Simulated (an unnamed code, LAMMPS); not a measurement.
# Glassy 58ZnO-42GeO2 (mol %) (104 atoms) in motion, part 2 of 3

How do the atoms of glassy 58ZnO-42GeO2 (mol %) (104 atoms) move, and what local order do they keep?

unnamed code; Kohn-Sham DFT, PBE, PAW (set soft_2), plane waves.

The cell: 25 Zn, 18 Ge and 61 O. The quench rate of 200 K/ps far exceeds what a furnace or splat quench reaches. The network of bonds at the start is that of the classical potential that made the cell. Only the Γ point is sampled, in a cell whose shortest periodic width is 11 Å.

So far. Step 3 (Dynamics started at 400 K): Mean square displacement from the first frame to the last: Zn 0.089 Å², Ge 0.033 Å², O 0.12 Å².

### 3. Dynamics started at 400 K (continued)

Table of mean square displacement by time lag:

```
time lag (fs)  Ge (Å²)   O (Å²)  Zn (Å²)
          1.0   1.9e-5   8.5e-5   1.6e-5
          3.0   1.7e-4   7.7e-4   1.5e-4
          5.0   4.8e-4  0.00211   4.1e-4
          7.0   9.4e-4  0.00408   8.0e-4
         11.0  0.00227  0.00961  0.00194
         13.0  0.00312   0.0130  0.00270
         15.0  0.00407   0.0166  0.00356
         17.0  0.00512   0.0204  0.00454
         19.0  0.00623   0.0243  0.00562
         21.0  0.00741   0.0282  0.00680
         23.0  0.00862   0.0320  0.00807
         28.0   0.0117   0.0407   0.0116
         30.0   0.0130   0.0439   0.0132
         32.0   0.0142   0.0468   0.0149
         34.0   0.0154   0.0495   0.0166
         36.0   0.0166   0.0520   0.0184
         38.0   0.0177   0.0544   0.0202
         40.0   0.0188   0.0566   0.0221
         44.0   0.0209   0.0608   0.0261
         46.0   0.0219   0.0627   0.0282
         48.0   0.0228   0.0646   0.0303
         51.0   0.0241   0.0674   0.0336
```

Over the second half of 101 fs the temperature averages 530 K, falling from about 546 to 483 K (means over the first and last quarter of that half). The conserved energy stays within 0.064 meV/atom, peak to peak. From first frame to last O has the largest mean square displacement, 0.12 Å² at the end; the farthest move is 0.70 Å. The mean temperature of 530 K lies well off the 400 K of the input, so the thermostat hasn't yet brought the run to equilibrium. The count of bonds goes from 175 in the first frame to 178 in the last, by one set of cutoffs: 3 pairs passed out of them and 6 came within. The run spans 0.10 ps, too short for its means to be equilibrium values.

### 4. Structure statistics late in the run

The g(r) is a mean over the second half; what follows it is taken at the last frame.

Density 4.52 g/cm³, 13.84 Å³ an atom.

Mean of 14 frames. g(r), total and by pair (bins of 0.2 Å):

```
r (Å)  total   O-O  O-Zn   O-Ge  Zn-Zn  Zn-Ge  Ge-Ge
 1.60   0.18  0.00  0.00   0.88   0.00   0.00   0.00
 1.80   2.47  0.00  1.41  10.23   0.00   0.00   0.00
 2.00   1.79  0.00  5.86   0.68   0.00   0.00   0.00
 2.20   0.61  0.00  2.12   0.05   0.00   0.00   0.00
 2.40   0.11  0.13  0.22   0.04   0.00   0.00   0.00
 2.60   0.42  0.89  0.26   0.04   0.41   0.05   0.00
 2.80   1.02  2.24  0.25   0.09   1.55   0.93   0.00
 3.00   1.36  2.67  0.33   0.14   2.71   1.61   0.87
 3.20   1.12  1.73  0.19   0.39   1.82   2.67   2.15
 3.40   1.09  1.11  0.62   0.73   1.78   2.70   1.90
 3.60   0.98  0.89  0.95   0.95   1.17   1.58   0.65
 3.80   0.93  0.71  1.36   0.88   1.02   0.68   0.24
 4.00   0.96  0.52  1.35   1.44   0.42   0.61   0.96
 4.20   0.96  0.56  1.25   1.45   0.56   0.87   0.46
 4.40   1.15  0.62  1.39   2.02   0.83   0.82   0.77
 4.60   1.17  0.93  1.52   1.47   0.61   0.60   1.37
 4.80   1.06  0.94  1.37   0.96   0.74   0.93   1.24
 5.00   0.94  1.02  0.97   0.90   0.53   0.86   1.06
 5.20   0.95  1.19  0.64   0.84   0.97   1.06   1.51
 5.40   0.92  1.23  0.71   0.56   1.04   1.19   0.60
```

Bonds by pair of elements; cutoffs follow the first minimum of g(r), held within bounds set by covalent radii, and pairs that aren't listed don't count as bonded:

```
pair A-B  cutoff (Å)  bonds  mean length (Å)  spread (Å)  shortest (Å)  B about A  A about B
    O-Zn        2.48    106             2.04       0.139          1.78       1.74       4.24
    O-Ge        2.27     72             1.80       0.065          1.67       1.18          4
```

How many atoms have how many bonded neighbours:

```
element  mean   2   3   4  5
     Ge     4   0   0  18  0
      O  2.92  15  36  10  0
     Zn  4.24   0   1  17  7
```

Bond angles (no mean is given where the spread exceeds 20°):

```
  angle  count  mean (°)  spread (°)
 O-Zn-O    175         -           -
 O-Ge-O    108       109        11.7
Ge-O-Zn     93       119        16.3
Zn-O-Zn     74       107        18.9
Ge-O-Ge     16       131        15.1
```

Oxygen atoms by the number of network formers (Si, P, Ge, B, Al, As, Ga) bound to them:

```
network formers bound to O  O atoms  per cent
                         0        5       8.2
                         1       40      65.6
                         2       16      26.2
```

Network units: each former by its oxygen neighbours and how many of them bridge to another former:

```
former  O neighbours  bridging O  atoms
    Ge             4           0      1
    Ge             4           1      5
    Ge             4           2      9
    Ge             4           3      3
```

Bond length by coordination (bonds to H left out):

```
element  coordination  atoms  mean bond length (Å)
      O             2     15                  1.81
      O             3     36                  1.93
      O             4     10                  2.06
     Zn             3      1                  1.92
     Zn             4     17                  2.01
     Zn             5      7                  2.11
```

Rings of the network by King's shortest-path rule, up to 12 atoms, one path for each pair of neighbours; H, halogens, alkali and alkaline-earth atoms are left out, and the last column divides by all other atoms, bonded or not:

```
ring size (atoms)  rings  per network atom
                4     23             0.221
                6     40             0.385
                8     71             0.683
               10     39             0.375
               12      4             0.038
```

First main peaks of g(r), for some of the pairs, lie near 2.9 Å (O-O), 2.0 Å (O-Zn), 1.8 Å (O-Ge), 3.0 Å (Zn-Zn), 3.3 Å (Zn-Ge) and 3.2 Å (Ge-Ge). By these cutoffs all Ge atoms have 4, 59 % of O atoms have 3 and 68 % of Zn atoms have 4 bonded neighbours. Counting bonds to Ge alone, not to Zn, 26 % of the oxygens join two of these atoms and 66 % one; 8 % join none. The commonest Ge unit has 4 oxygens, 2 of them shared with other formers (9 of 18 atoms). Rings of 8 atoms are the most common (40 % of those counted); sizes run from 4 to 12, where the search stops.

### 5. Single point at the last frame

The last frame is solved again with fuller output, to read the electronic structure of a thermally displaced geometry.

input.yaml

```yaml
crystal:
  lattice:
    - [11.28964, 0.0, 0.0]
    - [0.0, 11.28964, 0.0]
    - [0.0, 0.0, 11.28964]
  atoms:
    - { symbol: Zn, position: [0.2926, 0.84231, 0.17493] }
    - { symbol: Zn, position: [0.87502, 0.55607, 0.03708] }
    - { symbol: Zn, position: [0.28257, 0.40577, 0.65372] }
    - { symbol: Zn, position: [0.27045, 0.94648, 0.9093] }
    - { symbol: Zn, position: [0.98987, 0.45369, 0.73998] }
    - { symbol: Zn, position: [0.40536, 0.25054, 0.47861] }
    - { symbol: Zn, position: [0.70597, 0.94493, 0.76853] }
    - { symbol: Zn, position: [0.84199, 0.23298, 0.54626] }
    - { symbol: Zn, position: [0.69056, 0.36229, 0.71729] }
    - { symbol: Zn, position: [0.94941, 0.45966, 0.26978] }
    - { symbol: Zn, position: [0.99792, 0.93938, 0.15853] }
    - { symbol: Zn, position: [0.17941, 0.22418, 0.8012] }
    - { symbol: Zn, position: [0.1299, 0.1235, 0.58157] }
    - { symbol: Zn, position: [0.15523, 0.85883, 0.68901] }
    - { symbol: Zn, position: [0.92782, 0.13872, 0.35329] }
    - { symbol: Zn, position: [0.63559, 0.67305, 0.83259] }
    - { symbol: Zn, position: [0.21673, 0.36201, 0.20335] }
    - { symbol: Zn, position: [0.44368, 0.72001, 0.34427] }
    - { symbol: Zn, position: [0.35101, 0.69268, 0.73892] }
    - { symbol: Zn, position: [0.88822, 0.81322, 0.90434] }
    - { symbol: Zn, position: [0.81915, 0.51352, 0.54373] }
    - { symbol: Zn, position: [0.4597, 0.46496, 0.36115] }
    - { symbol: Zn, position: [0.60824, 0.78511, 0.5493] }
    - { symbol: Zn, position: [0.11273, 0.34165, 0.45843] }
    - { symbol: Zn, position: [0.14268, 0.16889, 0.0469] }
    - { symbol: Ge, position: [0.69563, 0.59604, 0.32443] }
    - { symbol: Ge, position: [0.22053, 0.11688, 0.29582] }
    - { symbol: Ge, position: [0.50901, 0.52988, 0.63458] }
    - { symbol: Ge, position: [0.91144, 0.75672, 0.66841] }
    - { symbol: Ge, position: [0.53841, 0.43131, 0.94235] }
    - { symbol: Ge, position: [0.56928, 0.10896, 0.63004] }
    - { symbol: Ge, position: [0.84835, 0.8918, 0.43015] }
    - { symbol: Ge, position: [0.35064, 0.96495, 0.47988] }
    - { symbol: Ge, position: [0.03097, 0.73066, 0.26143] }
    - { symbol: Ge, position: [0.93692, 0.10341, 0.89511] }
    - { symbol: Ge, position: [0.73564, 0.77971, 0.1062] }
    - { symbol: Ge, position: [0.52111, 0.93075, 0.00173] }
    - { symbol: Ge, position: [0.19607, 0.62068, 0.48669] }
    - { symbol: Ge, position: [0.12249, 0.47102, 0.95396] }
    - { symbol: Ge, position: [0.44701, 0.17289, 0.89462] }
    - { symbol: Ge, position: [0.7785, 0.29523, 0.05557] }
    - { symbol: Ge, position: [0.67532, 0.29893, 0.30905] }
    - { symbol: Ge, position: [0.35825, 0.56993, 0.11113] }
    - { symbol: O, position: [0.61937, 0.88119, 0.12779] }
    - { symbol: O, position: [0.44712, 0.0901, 0.52104] }
    - { symbol: O, position: [0.7399, 0.77594, 0.44401] }
    - { symbol: O, position: [0.83305, 0.98365, 0.87058] }
    - { symbol: O, position: [0.71041, 0.65247, 0.18668] }
    - { symbol: O, position: [0.0493, 0.04359, 0.00101] }
    - { symbol: O, position: [0.16592, 0.47876, 0.5353] }
    - { symbol: O, position: [0.01283, 0.80469, 0.77457] }
    - { symbol: O, position: [0.88617, 0.22634, 0.9636] }
    - { symbol: O, position: [0.65071, 0.47143, 0.58823] }
    - { symbol: O, position: [0.06707, 0.09328, 0.26292] }
    - { symbol: O, position: [0.28026, 0.19845, 0.16963] }
    - { symbol: O, position: [0.61896, 0.96294, 0.63051] }
    - { symbol: O, position: [0.61245, 0.48972, 0.81802] }
    - { symbol: O, position: [0.37598, 0.70825, 0.18411] }
    - { symbol: O, position: [0.63689, 0.32343, 0.98887] }
    - { symbol: O, position: [0.50713, 0.17046, 0.75911] }
    - { symbol: O, position: [0.0783, 0.66466, 0.3959] }
    - { symbol: O, position: [0.29658, 0.8353, 0.79967] }
    - { symbol: O, position: [0.81462, 0.28514, 0.3735] }
    - { symbol: O, position: [0.81424, 0.05151, 0.42911] }
    - { symbol: O, position: [0.07773, 0.34859, 0.29116] }
    - { symbol: O, position: [0.95246, 0.85558, 0.5479] }
    - { symbol: O, position: [0.98708, 0.52739, 0.90811] }
    - { symbol: O, position: [0.9334, 0.60286, 0.63774] }
    - { symbol: O, position: [0.68375, 0.2112, 0.61245] }
    - { symbol: O, position: [0.44836, 0.83776, 0.47684] }
    - { symbol: O, position: [0.38848, 0.53015, 0.724] }
    - { symbol: O, position: [0.75319, 0.68476, 0.96944] }
    - { symbol: O, position: [0.94392, 0.84781, 0.31192] }
    - { symbol: O, position: [0.13622, 0.34459, 0.0522] }
    - { symbol: O, position: [0.00072, 0.21015, 0.50222] }
    - { symbol: O, position: [0.22679, 0.9708, 0.56949] }
    - { symbol: O, position: [0.29818, 0.9712, 0.31811] }
    - { symbol: O, position: [0.7169, 0.19967, 0.17064] }
    [... 20 atom lines left out ...]
    - { symbol: O, position: [0.86778, 0.86313, 0.07285] }
    - { symbol: O, position: [0.86059, 0.3733, 0.65365] }
    - { symbol: O, position: [0.29706, 0.12396, 0.90959] }
    - { symbol: O, position: [0.42825, 0.42511, 0.53281] }
    - { symbol: O, position: [0.23597, 0.2449, 0.6476] }
    - { symbol: O, position: [0.23346, 0.58879, 0.00401] }
kpoints:
  mp_grid: { grid: [1, 1, 1] }
hamiltonian:
  xc: pbe
scf:
  occupations: { method: gaussian, width: 0.05 }
output:
  forces: true
  stress: true
  populations: true
  dos:
    method: { smearing: { sigma: 0.08 } }
    de: 0.1
    projected: { site_lists: { Ge: [Ge], O: [O], Zn: [Zn] } }
  eigenvalues: true
  write_density: true
  write_potential: true
  volumetric_format: npy
  elf: true
```

Started as:

```sh
$ dft run input.yaml --threads 4 --pin off --max-ram 8192MiB --backend cpu --events-out ev --progress --plain --runs-dir out
```

Numbers of over 12 decimals in the logs are rounded to 6 here.

Log:

```text
[...]
Crystal: 104 atoms, lattice volume = 1438.932 Å³
Basis set: ecut = 420 eV, 28113 PW (Γ), exchange–correlation on 160×160×160 points (8 copies of the dense FFT grid, shifted against one another)
Bands: 563, of which v1, the nominal top of the filled ones, is band 459 counted from 1 (458 counted from 0)
Symmetry: 1 space group operations
[...]
k-points: 1
[...]
SCF iter   1: F=—  HF=-194886.167441 eV  |F-HF|=—  |Δ(HF+E_count)|=         —  Δρ=2.68e-3  dr2=1.34e-1  ethr=1.77e-3  ⟨swp⟩=6.0  Hψ=2088  notcnv=0  defer=67
[...]
SCF iter  10: F=-194886.160566 eV  HF=-194886.160566 eV  |F-HF|=1.91e-8  |Δ(HF+E_count)|=   1.12e-7  Δρ=1.97e-6  dr2=5.69e-8  ethr=1.09e-11  ⟨swp⟩=15.0  Hψ=4397  notcnv=0
SCF 1 converged in 10 iterations: F = -194886.160566 eV  dr2 = 5.69e-8
[...]
SCF converged after 10 iterations
Free energy (F): -194886.160566 eV
[...]
Internal energy: -194886.160566 eV  (E = F + TS)
E sigma→0 (E₀):  -194886.160566 eV
Fermi energy:    5.683820 eV
[...]
--- Forces (eV/Å), atoms counted from 1 ---
  atom   1  Zn    -1.16023411     1.87493859    -0.10958277
  atom   2  Zn    -0.43252059     1.68702238    -1.28383675
  atom   3  Zn    -0.30706572     0.81067408     0.09873450
  atom   4  Zn     0.18015093     0.77535034     0.06499260
  atom   5  Zn    -0.69488099     0.34452028    -0.57999501
  atom   6  Zn    -0.13096004     0.76161868    -0.05937043
  atom   7  Zn    -0.18507471    -0.71794533     0.94202889
  atom   8  Zn    -0.51276329     0.24391602     0.43867334
  atom   9  Zn     0.92037635    -0.20579571    -0.62869407
  atom  10  Zn    -0.00193892    -0.31247829    -0.21066017
  atom  11  Zn     0.37743235     1.71727804    -0.72700174
  atom  12  Zn    -0.21197372     0.19099356     0.74698594
  atom  13  Zn     0.04782433     0.08059348    -0.49716600
  atom  14  Zn     0.67979327    -0.79605415    -0.15675822
[...]
atom 103  O      0.54988880    -0.12215140    -0.20985316
  atom 104  O     -0.44764037    -1.51146584     0.55780488
  max |Σ_I F_I| component: 1.12e-4 eV/Å
--- Stress (GPa, compression-positive) ---
        0.337993      -0.804518       0.176185
       -0.804518       0.247439      -1.990103
        0.176185      -1.990103       3.438479
  P = ⅓ Tr σ = 1.3413 GPa (13.413 kbar)
--- Band table (eV) ---
[...]
--- Löwdin populations: 104 sites ---
  site symbol       q [e]
     0     Zn     10.4999
     1     Zn     10.5036
     2     Zn     10.5369
[...]
103      O      6.7195
  spilling = 0.006854 (of n_electrons = 918.000000)
```

Wall time 18 s (4 threads of Intel Xeon 6975P-C (Granite Rapids), shared host); peak memory 2.4 GiB.

The run gave:

- free energy: -194886.1606 eV
- free energy per atom: -1873.9054 eV/atom
- SCF cycles: 10
- pressure: 1.341 GPa
- r.m.s. force component: 1.015 eV/Å
- longest force: 3.662 eV/Å
- Fermi energy: 5.684 eV
- gap (highest filled to lowest empty level): 1.149 eV
- spilling of the projection: 0.006854

Neighbours are counted within 2.48 Å (O-Zn), 2.27 Å (O-Ge), the cutoffs taken from the dynamics.

Length of the force by element and coordination:

```
element  coordination  atoms  mean length of the force (eV/Å)  spread  least   most
     Ge           all     18                             2.62   0.678   1.66   3.66
      O           all     61                             1.43   0.676  0.222   3.51
      O             2     15                             1.63   0.515  0.836   2.77
      O             3     36                             1.45   0.752  0.222   3.51
      O             4     10                             1.06   0.392  0.391   1.78
     Zn           all     25                             1.06   0.566  0.193   2.21
     Zn             3      1                            0.799       0  0.799  0.799
     Zn             4     17                             1.16   0.565  0.377   2.21
     Zn             5      7                            0.866   0.547  0.193   1.90
```

Löwdin charges by element and coordination (they lack the spilled electrons, 0.060 e an atom on average):

```
element  coordination  atoms  mean charge (e)  spread   least    most
     Ge           all     18             1.46  0.0404    1.36    1.53
      O           all     61           -0.930   0.129   -1.25  -0.709
      O             2     15           -0.775  0.0803  -0.952  -0.709
      O             3     36           -0.966   0.094   -1.25  -0.807
      O             4     10            -1.03  0.0952   -1.22  -0.960
     Zn           all     25             1.47  0.0205    1.42    1.50
     Zn             3      1             1.45       0    1.45    1.45
     Zn             4     17             1.47  0.0234    1.42    1.50
     Zn             5      7             1.47  0.0099    1.46    1.49
```

States in the cell by windows of 1 eV, zero at the Fermi level; the larger projections on atomic orbitals stand beside the total:

```
from (eV)  to (eV)  total   O p   Zn d
      -10       -9    8.5   4.7    0.2
       -9       -8   15.3   8.2    1.2
       -8       -7   14.1   7.3    2.9
       -7       -6   86.0  32.0   45.9
       -6       -5  165.5  31.0  127.3
       -5       -4   79.5  31.2   39.0
       -4       -3   65.4  45.2   12.3
       -3       -2   82.0  68.0    8.9
       -2       -1   76.2  65.2    8.0
       -1        0   21.5  18.7    2.1
        0        1    2.0   0.3    0.0
        1        2    0.0   0.0    0.0
        2        3   12.0   3.4    0.1
        3        4   20.6   5.5    0.1
        4        5   24.4   5.5    0.1
```

The curve was stored every 0.100 eV, coarse against its broadening of 0.08 eV, so these counts are rough.

Between -26 and -10 eV lie 304 more states.

[end of part 2 of 3]

[Logs are printed without paths, hosts, clocks, repeated set-up lines and the standing remarks that a program may print on its own settings, such as how far it seeks lower states.]

[Hosts, paths, dates, database ids (printed as entryN), source tags and the programs' standing remarks are cut or masked in the printed files.]
